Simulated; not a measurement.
# The 1T-HfSSe bilayer (AA) under a gate

How does the 1T-HfSSe bilayer (AA) take up charge from its gate?

Main program and level: unnamed code; plane-wave DFT, PBE-D3(BJ), built-in PAW.

Report form: the programs' logs are mostly left out.

## (1) Starting point

The cell holds 6 atoms: 2 Se, 2 Hf and 2 S. Cell: a = 3.700 Å, b = 3.700 Å, c = 50.574 Å, α = 90.0°, β = 90.0°, γ = 120.0°. Regions: layer 1: 1T-HfSSe, 3 atoms (1 Se, 1 Hf and 1 S); layer 2: 1T-HfSSe, 3 atoms (1 Se, 1 Hf and 1 S). Vacuum lies along c.

## (2) Relaxation

The starting cell is a guess, so the in-plane lattice and the atoms are relaxed first, with the slab cut off from its images along the normal.

File input.yaml:

```yaml
crystal:
  lattice:
    - [3.7, 0.0, 0.0]
    - [-1.85, 3.204293994, 0.0]
    - [0.0, 0.0, 50.5742431526]
  atoms:
    - { symbol: Se, position: [0.6666666667, 0.3333333333, 0.4033673809] }
    - { symbol: Hf, position: [0.0, 0.0, 0.4390063272] }
    - { symbol: S, position: [0.3333333333, 0.6666666667, 0.469846311] }
    - { symbol: Se, position: [0.6666666667, 0.3333333333, 0.530153689] }
    - { symbol: Hf, position: [0.0, 0.0, 0.5657926353] }
    - { symbol: S, position: [0.3333333333, 0.6666666667, 0.5966326191] }
  periodic: [true, true, false]
kpoints:
  mp_grid: { grid: [12, 12, 1] }
hamiltonian:
  xc: pbe
  dispersion: d3bj
scf:
  occupations: { method: fermi_dirac, width: 0.05 }
  convergence: { dr2_threshold: 1.0e-09 }
relax:
  f_tol: 0.004
  max_steps: 90
  cell: {}
output:
  write_potential: true
  write_density: true
  volumetric_format: npy
```

Started as:

```console
$ dft run input.yaml --threads 4 --pin off --max-ram 16384MiB --backend cpu --events-out ev --progress --plain --runs-dir out
```

Run time: 3.2 min. Hardware: 4 threads of Arm Neoverse V1, shared host; peak memory 1.3 GiB.

Step by step:

| step | energy less that of the first step (eV) | largest force component (eV/Å) | volume (Å³) |
| --- | --- | --- | --- |
| 1 | 0.0000 | 1.8077 | 599.60 |
| 2 | -0.6129 | 0.4075 | 591.97 |
| 3 | -0.6611 | 0.0432 | 589.90 |
| 4 | -0.6555 | 0.1048 | 588.47 |
| 5 | -0.6647 | 0.0112 | 589.28 |
| 6 | -0.6650 | 0.0020 | 589.25 |
| 7* | -0.6646 | 0.0020 | 589.25 |

Relaxation steps marked * repeat the geometry before them on a plane-wave basis chosen anew for their cell, so energy and pressure can jump there. Relaxation step 4 was tried and not accepted.

Forces are held to the 6 operations that the run works with; a distortion that breaks them can't arise in this run.

| cell as run | before | after | change |
| --- | --- | --- | --- |
| a (Å) | 3.700 | 3.668 | -0.9 % |
| b (Å) | 3.700 | 3.668 | -0.9 % |

The atoms that moved most (Å, along periodic axes as changes of fractional coordinates times the final cell, across vacuum about the mean position):

| atom | dx | dy | dz | length |
| --- | --- | --- | --- | --- |
| Se1 | 0.000 | 0.000 | 0.389 | 0.389 |
| S6 | 0.000 | 0.000 | -0.385 | 0.385 |
| Hf5 | 0.000 | 0.000 | -0.231 | 0.231 |
| Hf2 | 0.000 | 0.000 | 0.223 | 0.223 |
| S3 | 0.000 | 0.000 | 0.066 | 0.066 |
| Se4 | 0.000 | 0.000 | -0.062 | 0.062 |

Final coordinates:

```xyz
6
Lattice="3.6679 0.0000 0.0000 -1.8340 3.1765 0.0000 0.0000 0.0000 50.5742" Properties=species:S:1:pos:R:3
Se    1.8340    1.0588   20.7886
Hf    0.0000    0.0000   22.4258
S     0.0000    2.1177   23.8279
Se    1.8340    1.0588   26.7502
Hf    0.0000    0.0000   28.3839
S     0.0000    2.1177   29.7891
```

The lattice constant a goes from 3.700 to 3.668 Å.

## (3) Gated layer, added electrons 0, start network

The slab is cut off from its images along the normal. A charged sheet stands for each gate, the layer takes the opposite charge, and a barrier ahead of the sheet keeps electrons from leaking to it. The uncharged case sets the zero; a dense mesh is needed because few carriers fill a small part of the zone.

The cell differs from the one that the last finished run ended in (c 50.574 → 48.800 Å).

File input.yaml:

```yaml
crystal:
  lattice:
    - [3.6679284319, 0.0, 0.0]
    - [-1.833964216, 3.1765192013, 0.0]
    - [0.0, 0.0, 48.8004742129]
  atoms:
    - { symbol: Se, position: [0.6666666667, 0.3333333333, 0.4077829226] }
    - { symbol: Hf, position: [0.0, 0.0, 0.4413315662] }
    - { symbol: S, position: [0.3333333333, 0.6666666667, 0.4700633647] }
    - { symbol: Se, position: [0.6666666667, 0.3333333333, 0.5299463922] }
    - { symbol: Hf, position: [0.0, 0.0, 0.5634233024] }
    - { symbol: S, position: [0.3333333333, 0.6666666667, 0.5922170774] }
  periodic: [true, true, false]
  symmetry: { detect: true }
kpoints:
  mp_grid: { grid: [48, 48, 1] }
  band_path:
    path: [[0, 0, 0], [0.5, 0, 0], [0.33333333, 0.33333333, 0], [0, 0, 0]]
    npoints: 16
hamiltonian:
  xc: pbe
  dispersion: d3bj
scf:
  occupations: { method: fermi_dirac, width: 0.02585 }
  convergence: { dr2_threshold: 1.0e-10 }
output:
  forces: true
  eigenvalues: true
  dos: { projected: true, e_range: [-3, 3], de: 0.01 }
  write_potential: true
  write_density: true
  volumetric_format: npy
  elf: true
external_charges:
  - { charge: 0, barrier: 10, axis: 3, height: 32.4, sigma: 0.25 }
```

It took 7.6 min on 4 threads; peak memory 4.3 GiB; 30 min of CPU time.

Numbers from this step:

- gap along the path: 0.6419 eV
- smallest direct gap along the path: 1.559 eV
- gap, the smaller of path and mesh: 0.6419 eV
- potential beyond the upper barrier and gate, less the barrier, from the Fermi level: 5.377 eV

Running mean over a fixed 2.6 Å (it still follows the layers) of the planar mean; beyond a gate it holds the 10 eV model barrier. The electron's electrostatic potential energy less the Fermi level by z:

| z (Å) | electron's electrostatic potential energy less the Fermi level (eV) |
| --- | --- |
| 4 | 5.39 |
| 5 | 5.39 |
| 6 | 5.39 |
| 7 | 5.39 |
| 8 | 5.39 |
| 9 | 5.39 |
| 10 | 5.39 |
| 11 | 5.38 |
| 12 | 5.38 |
| 13 | 5.38 |
| 14 | 5.38 |
| 15 | 5.38 |
| 16 | 5.38 |
| 17 | 5.34 |
| 18 | 4.48 |
| 19 | 1.39 |
| 20 | -3.03 |
| 21 | -6.88 |
| 22 | -7.76 |
| 23 | -3.76 |
| 24 | 0.462 |
| 25 | 0.770 |
| 26 | -3.31 |
| 27 | -6.97 |
| 28 | -7.69 |
| 29 | -3.42 |
| 30 | 1.68 |
| 31 | 5.22 |
| 32 | 8.81 |
| 33 | 12.7 |
| 34 | 15.3 |
| 35 | 15.4 |
| 36 | 15.4 |
| 37 | 15.4 |
| 38 | 15.4 |
| 39 | 15.4 |
| 40 | 15.4 |
| 41 | 15.4 |
| 42 | 15.4 |
| 43 | 15.4 |
| 44 | 15.4 |
| 45 | 15.4 |

The density of states has structure finer than the step of the table below, so its rows give means over 0.2 eV, whole bins alone (the curve runs from -3 to 2.32 eV). Peaks (eV: height): -2.82: 13.5, -2.73: 6.59, -2.53: 9.91, -2.26: 7.82, -1.72: 7.77, -1.42: 10.2, -1.32: 6.62.

The density of states by energy, zero at the Fermi level of the run, which the smearing sets inside the gap; means over each step:

| energy (eV) | density of states (states/eV a cell) |
| --- | --- |
| -2.8 | 8.05 |
| -2.6 | 3.94 |
| -2.4 | 3.04 |
| -2.2 | 5.40 |
| -2.0 | 4.92 |
| -1.8 | 6.12 |
| -1.6 | 6.05 |
| -1.4 | 6.49 |
| -1.2 | 2.56 |
| -1.0 | 2.38 |
| -0.8 | 1.87 |
| -0.6 | 0.685 |
| -0.4 | 0.410 |
| -0.2 | 0.00365 |
| 0.0 | 0 |
| 0.2 | 0 |
| 0.4 | 1.19 |
| 0.6 | 2.16 |
| 0.8 | 2.40 |
| 1.0 | 2.75 |
| 1.2 | 3.71 |
| 1.4 | 4.68 |
| 1.6 | 2.67 |
| 1.8 | 2.82 |
| 2.0 | 2.95 |
| 2.2 | 3.07 |

Projected DOS per atom over height of the atomic layer and energy from the Fermi level. Layers: Se Hf S Se Hf S from below.

Values in states/eV, 22 rows by 6 columns, each cell a mean:
```
0.25 1.11 0.18 0.22 1.06 0.18
0.18 1.06 0.14 0.18 1.11 0.16
0.16 1.01 0.12 0.15 1.01 0.13
0.20 1.38 0.14 0.19 1.44 0.15
0.21 1.68 0.18 0.19 1.63 0.18
0.15 1.04 0.16 0.15 1.02 0.16
0.12 0.87 0.15 0.12 0.86 0.15
0.09 0.75 0.13 0.09 0.73 0.13
0.01 0.10 0.02 0.01 0.08 0.02
0.00 0.00 0.00 0.00 0.00 0.00
0.01 0.00 0.00 0.01 0.00 0.00
0.16 0.02 0.08 0.14 0.02 0.07
0.26 0.07 0.11 0.24 0.06 0.12
0.70 0.14 0.40 0.74 0.12 0.46
0.67 0.18 0.36 0.73 0.18 0.38
1.84 0.34 0.93 1.74 0.35 0.87
1.91 0.39 0.91 1.86 0.36 0.92
1.51 0.36 0.70 1.49 0.35 0.68
1.63 0.41 0.61 1.44 0.33 0.70
0.98 0.35 0.49 0.93 0.33 0.50
1.11 0.47 0.56 0.99 0.45 0.58
1.15 0.79 1.51 1.80 1.07 1.47
```
Columns: height of the atomic layer (Å) from 19.9 to 28.9 (not evenly spaced); rows upwards: energy from the Fermi level (eV) from -2.98 to 2.32.

Electronic bands along the path, in eV, zero at the Fermi level of the run, which the smearing sets inside the gap:

| point | band 45 | band 46 | band 47 | band 48 | band 49 | band 50 | band 51 | band 52 |
| --- | --- | --- | --- | --- | --- | --- | --- | --- |
| Γ | -0.40 | -0.40 | -0.30 | -0.30 | 1.26 | 1.26 | 1.28 | 1.28 |
| halfway | -1.46 | -1.35 | -1.23 | -1.08 | 0.79 | 0.83 | 2.49 | 2.54 |
| M | -2.28 | -1.71 | -1.55 | -1.41 | 0.34 | 0.42 | 3.25 | 3.25 |
| halfway | -2.62 | -2.37 | -2.16 | -1.93 | 1.17 | 1.35 | 2.94 | 2.99 |
| K | -2.52 | -2.52 | -2.41 | -2.40 | 1.99 | 2.07 | 2.47 | 2.64 |
| halfway | -2.00 | -1.96 | -1.38 | -1.22 | 1.42 | 1.51 | 1.85 | 2.01 |
| Γ | -0.40 | -0.40 | -0.30 | -0.30 | 1.26 | 1.26 | 1.28 | 1.28 |

ELF in the ca plane at fractional y = 0.000, with atoms of Hf within 0.2 Å of it. It is the smooth field of the valence electrons, not physical close to the nuclei.

Values, 6 rows by 16 columns, each cell a mean:
```
0.00 0.00 0.00 0.00 0.00 0.01 0.07 0.16 0.61 0.63 0.11 0.03 0.07 0.16 0.67 0.57
0.00 0.00 0.00 0.00 0.00 0.06 0.37 0.56 0.27 0.27 0.51 0.15 0.32 0.54 0.26 0.27
0.00 0.00 0.00 0.00 0.01 0.18 0.64 0.73 0.41 0.45 0.76 0.26 0.51 0.72 0.36 0.50
0.00 0.00 0.00 0.00 0.01 0.15 0.59 0.71 0.34 0.37 0.73 0.24 0.47 0.70 0.29 0.42
0.00 0.00 0.00 0.00 0.00 0.03 0.25 0.42 0.35 0.35 0.36 0.10 0.22 0.40 0.37 0.33
0.00 0.00 0.00 0.00 0.00 0.00 0.04 0.10 0.66 0.68 0.08 0.02 0.05 0.11 0.72 0.63
```
Columns run along c (16.0 Å, from fractional 0.26 to 0.59 of the cell), rows up along a (3.7 Å). Atoms in or near the plane, at fractional coordinates: Hf at (0.44, 0.00), Hf at (0.56, 0.00).

Electrostatic potential energy in the ca plane at fractional y = 0.000, with atoms of Hf within 0.2 Å of it. With pseudopotentials it is smooth inside the atoms' cores, unlike the true potential.

Ten even steps from '0' (-47 eV) to '9' (0 eV), each cell a mean:
```
99999999999999998730001589999999985000047899
99999999999999999852014789999999986310268999
99999999999999998876557889999999988755678999
99999999999999988888888889999998888888888899
99999999999999887889998888999998788999988899
99999999999999988888888888999998888888888899
99999999999999998887778889999999888877788999
99999999999999999864336789999999987533478999
99999999999999998740002689999999986200157999
99999999999999998620100589999999984001037899
```
Columns run along c (16.0 Å, from fractional 0.29 to 0.62 of the cell; values clipped at the 3rd and 97th percentile), rows up along a (3.7 Å). Atoms in or near the plane, at fractional coordinates: Hf at (0.44, 0.00), Hf at (0.56, 0.00).

Valence density in the ca plane at fractional y = 0.000, with atoms of Hf within 0.2 Å of it. It is the smooth field of the valence electrons, not physical close to the nuclei.

Values in e/Å³, 6 rows by 16 columns, each cell a mean:
```
 0  0  0  0  0  0  0  0  8  8  0  0  0  0  9  6
 0  0  0  0  0  0  0  0  1  1  0  0  0  0  1  1
 0  0  0  0  0  0  0  0  0  0  0  0  0  0  0  0
 0  0  0  0  0  0  0  0  0  0  0  0  0  0  0  0
 0  0  0  0  0  0  0  0  2  2  0  0  0  0  2  1
 0  0  0  0  0  0  0  0 11 12  0  0  0  0 14  9
```
Columns run along c (16.0 Å, from fractional 0.26 to 0.59 of the cell), rows up along a (3.7 Å). Atoms in or near the plane, at fractional coordinates: Hf at (0.44, 0.00), Hf at (0.56, 0.00).

The gap, the smaller of path and mesh, is 0.642 eV.

## (4) Gated layer, added electrons 1×10¹³ per cm², start atoms

input.yaml, the sections that differ from step 3:

```yaml
total_charge: -0.011651
kpoints:
  mp_grid: { grid: [48, 48, 1] }
output:
  forces: true
  eigenvalues: true
  write_potential: true
  write_density: true
  volumetric_format: npy
external_charges:
  - { charge: 0, barrier: 10, axis: 3, height: 32.4, sigma: 0.25 }
  - { charge: 0.011651, axis: 3, height: 33.9, sigma: 0.5 }
# crystal, hamiltonian, scf: as in step 3
```

Wall time 8 min (4 threads); peak memory 4.3 GiB.

This step gave:

| Item | Value |
| --- | --- |
| energy at zero smearing | -44195.5137 eV |
| potential beyond the upper barrier and gate, less the barrier, from the Fermi level | 4.301 eV |

Force by atom:

| atom | x (eV/Å) | y (eV/Å) | z (eV/Å) | size |
| --- | --- | --- | --- | --- |
| Se1 | 0.0000 | 0.0000 | 0.0019 | 0.0019 |
| Hf2 | 0.0000 | 0.0000 | -0.0080 | 0.0080 |
| S3 | 0.0000 | 0.0000 | 0.0090 | 0.0090 |
| Se4 | 0.0000 | 0.0000 | 0.0107 | 0.0107 |
| Hf5 | 0.0000 | 0.0000 | -0.0502 | 0.0502 |
| S6 | 0.0000 | 0.0000 | 0.0331 | 0.0331 |

Against the uncharged case this takes +1.08 V.

## (5) Gated layer, added electrons 3×10¹³ per cm², start atoms

Edit input.yaml of step 4 so:

```diff
@@ -14,3 +14,3 @@
   symmetry: { detect: true }
-total_charge: -0.011651
+total_charge: -0.034954
 kpoints:
@@ -31,2 +31,2 @@
   - { charge: 0, barrier: 10, axis: 3, height: 32.4, sigma: 0.25 }
-  - { charge: 0.011651, axis: 3, height: 33.9, sigma: 0.5 }
+  - { charge: 0.034954, axis: 3, height: 33.9, sigma: 0.5 }
```

Wall time 7.8 min (4 threads); peak memory 4.3 GiB.

Against the uncharged case this takes +2.58 V.

## (6) Gated layer, added electrons 6×10¹³ per cm², start atoms

Edit input.yaml of step 5 so:

```diff
@@ -14,3 +14,3 @@
   symmetry: { detect: true }
-total_charge: -0.034954
+total_charge: -0.069907
 kpoints:
@@ -31,2 +31,2 @@
   - { charge: 0, barrier: 10, axis: 3, height: 32.4, sigma: 0.25 }
-  - { charge: 0.034954, axis: 3, height: 33.9, sigma: 0.5 }
+  - { charge: 0.069907, axis: 3, height: 33.9, sigma: 0.5 }
```

The job ended after 7.1 min (4 threads; peak memory 4.3 GiB; 28 min of CPU time).

Against the uncharged case this takes +4.79 V.

## (7) Gated layer, added electrons 10×10¹³ per cm², start atoms

Edit input.yaml of step 6 so:

```diff
@@ -14,3 +14,3 @@
   symmetry: { detect: true }
-total_charge: -0.069907
+total_charge: -0.116512
 kpoints:
@@ -31,2 +31,2 @@
   - { charge: 0, barrier: 10, axis: 3, height: 32.4, sigma: 0.25 }
-  - { charge: 0.069907, axis: 3, height: 33.9, sigma: 0.5 }
+  - { charge: 0.116512, axis: 3, height: 33.9, sigma: 0.5 }
```

Elapsed: 7.3 min, on 4 threads; peak memory 4.3 GiB; 29 min of CPU time.

Running mean over a fixed 2.6 Å (it still follows the layers) of the planar mean; beyond a gate it holds the 10 eV model barrier. Table of electron's electrostatic potential energy less the Fermi level by z:

| z (Å) | electron's electrostatic potential energy less the Fermi level (eV) |
| --- | --- |
| 4 | 5.08 |
| 6 | 5.08 |
| 8 | 5.08 |
| 10 | 5.08 |
| 12 | 5.08 |
| 14 | 5.08 |
| 16 | 5.08 |
| 18 | 4.18 |
| 20 | -3.33 |
| 22 | -8.07 |
| 24 | 0.114 |
| 26 | -3.70 |
| 28 | -8.16 |
| 30 | 0.361 |
| 32 | 4.57 |
| 34 | 8.25 |
| 36 | 7.72 |
| 38 | 7.72 |
| 40 | 7.72 |
| 42 | 7.72 |
| 44 | 7.72 |

Against the uncharged case this takes +7.66 V.

## (8) Gated layer, added electrons -1×10¹³ per cm², start atoms

Edit input.yaml of step 7 so:

```diff
@@ -14,3 +14,3 @@
   symmetry: { detect: true }
-total_charge: -0.116512
+total_charge: 0.011651
 kpoints:
@@ -31,2 +31,2 @@
   - { charge: 0, barrier: 10, axis: 3, height: 32.4, sigma: 0.25 }
-  - { charge: 0.116512, axis: 3, height: 33.9, sigma: 0.5 }
+  - { charge: -0.011651, axis: 3, height: 33.9, sigma: 0.5 }
```

Wall time 7.6 min (4 threads); peak memory 4.4 GiB.

Against the uncharged case this takes -1.11 V.

## (9) Gated layer, added electrons -3×10¹³ per cm², start atoms

Edit input.yaml of step 8 so:

```diff
@@ -14,3 +14,3 @@
   symmetry: { detect: true }
-total_charge: 0.011651
+total_charge: 0.034954
 kpoints:
@@ -31,2 +31,2 @@
   - { charge: 0, barrier: 10, axis: 3, height: 32.4, sigma: 0.25 }
-  - { charge: -0.011651, axis: 3, height: 33.9, sigma: 0.5 }
+  - { charge: -0.034954, axis: 3, height: 33.9, sigma: 0.5 }
```

The job ended after 7.3 min (4 threads; peak memory 4.3 GiB).

Against the uncharged case this takes -2.71 V.

## (10) Gated layer, added electrons -6×10¹³ per cm²

input.yaml, the sections that differ from step 9:

```yaml
total_charge: 0.069907
kpoints:
  mp_grid: { grid: [48, 48, 1] }
  band_path:
    path: [[0, 0, 0], [0.5, 0, 0], [0.33333333, 0.33333333, 0], [0, 0, 0]]
    npoints: 16
output:
  forces: true
  eigenvalues: true
  dos: { projected: true, e_range: [-3, 3], de: 0.01 }
  write_potential: true
  write_density: true
  volumetric_format: npy
  elf: true
external_charges:
  - { charge: 0, barrier: 10, axis: 3, height: 32.4, sigma: 0.25 }
  - { charge: -0.069907, axis: 3, height: 33.9, sigma: 0.5 }
# crystal, hamiltonian, scf: as in step 9
```

Elapsed: 7.1 min, on 4 threads; peak memory 4.3 GiB.

The density of states has structure finer than the step of the table below, so its rows give means over 0.1 eV, whole bins alone (the curve runs from -3 to 1.99 eV). Peaks (eV: height): -2.76: 19.9, -2.49: 21.5, -2.46: 22.1, -2.34: 14.6, -2.25: 9.92, -1.95: 8.60, -0.92: 14.6.

Table of density of states by energy, zero at the Fermi level; means over each step:

energy (eV), density of states (states/eV a cell) and a bar:
```
     -2.9        4.9 ###########
     -2.8       11.1 #########################
     -2.7        9.1 ####################
     -2.6        4.0 #########
     -2.5       13.5 ##############################
     -2.4       11.1 #########################
     -2.3        9.7 ######################
     -2.2        5.1 ###########
     -2.1        2.5 ######
     -2.0        3.9 #########
     -1.9        5.1 ###########
     -1.8        5.4 ############
     -1.7        5.2 ############
     -1.6        4.7 ###########
     -1.5        4.7 ###########
     -1.4        5.1 ###########
     -1.3        6.1 ##############
     -1.2        7.0 ################
     -1.1        6.0 #############
     -1.0        5.3 ############
     -0.9        7.4 ################
     -0.8        3.0 #######
     -0.7        2.4 #####
     -0.6        2.2 #####
     -0.5        2.5 ######
     -0.4        2.6 ######
     -0.3        2.3 #####
     -0.2        0.8 ##
     -0.1        0.6 #
      0.0        0.5 #
      0.1        0.3 #
      0.2        0.2 
      0.3        0.0 
      0.4        0.0 
      0.5        0.0 
      0.6        0.0 
      0.7        0.0 
      0.8        0.9 ##
      0.9        1.1 ##
      1.0        1.5 ###
      1.1        2.2 #####
      1.2        2.3 #####
      1.3        2.4 #####
      1.4        2.6 ######
      1.5        2.8 ######
      1.6        3.2 #######
      1.7        4.2 #########
      1.8        4.2 #########
      1.9        3.9 #########
```

Against the uncharged case this takes -5.09 V.

## (11) Gated layer, added electrons -10×10¹³ per cm²

Edit input.yaml of step 10 so:

```diff
@@ -14,3 +14,3 @@
   symmetry: { detect: true }
-total_charge: 0.069907
+total_charge: 0.116512
 kpoints:
@@ -36,2 +36,2 @@
   - { charge: 0, barrier: 10, axis: 3, height: 32.4, sigma: 0.25 }
-  - { charge: -0.069907, axis: 3, height: 33.9, sigma: 0.5 }
+  - { charge: -0.116512, axis: 3, height: 33.9, sigma: 0.5 }
```

The job ended after 7 min (4 threads; peak memory 4.3 GiB; 28 min of CPU time).

[end of part 1 of 2]

[Logs are printed without paths, hosts, clocks, repeated set-up lines and the standing remarks that a program may print on its own settings, such as how far it seeks lower states.]

[Hosts, paths, dates, database ids (printed as entryN), source tags and the programs' standing remarks are cut or masked in the printed files.]

[Maps of the electrostatic potential energy from the program leave out the sawtooth potential of an applied field or a dipole correction, so their vacuum need not be flat; planar profiles and work functions include it.]

[The density of states shown here was stored with 400 of the rows of the run's finer table, so its peaks can read low, often by over a quarter, or be missed, and its means over a window can be off by a tenth or more.]
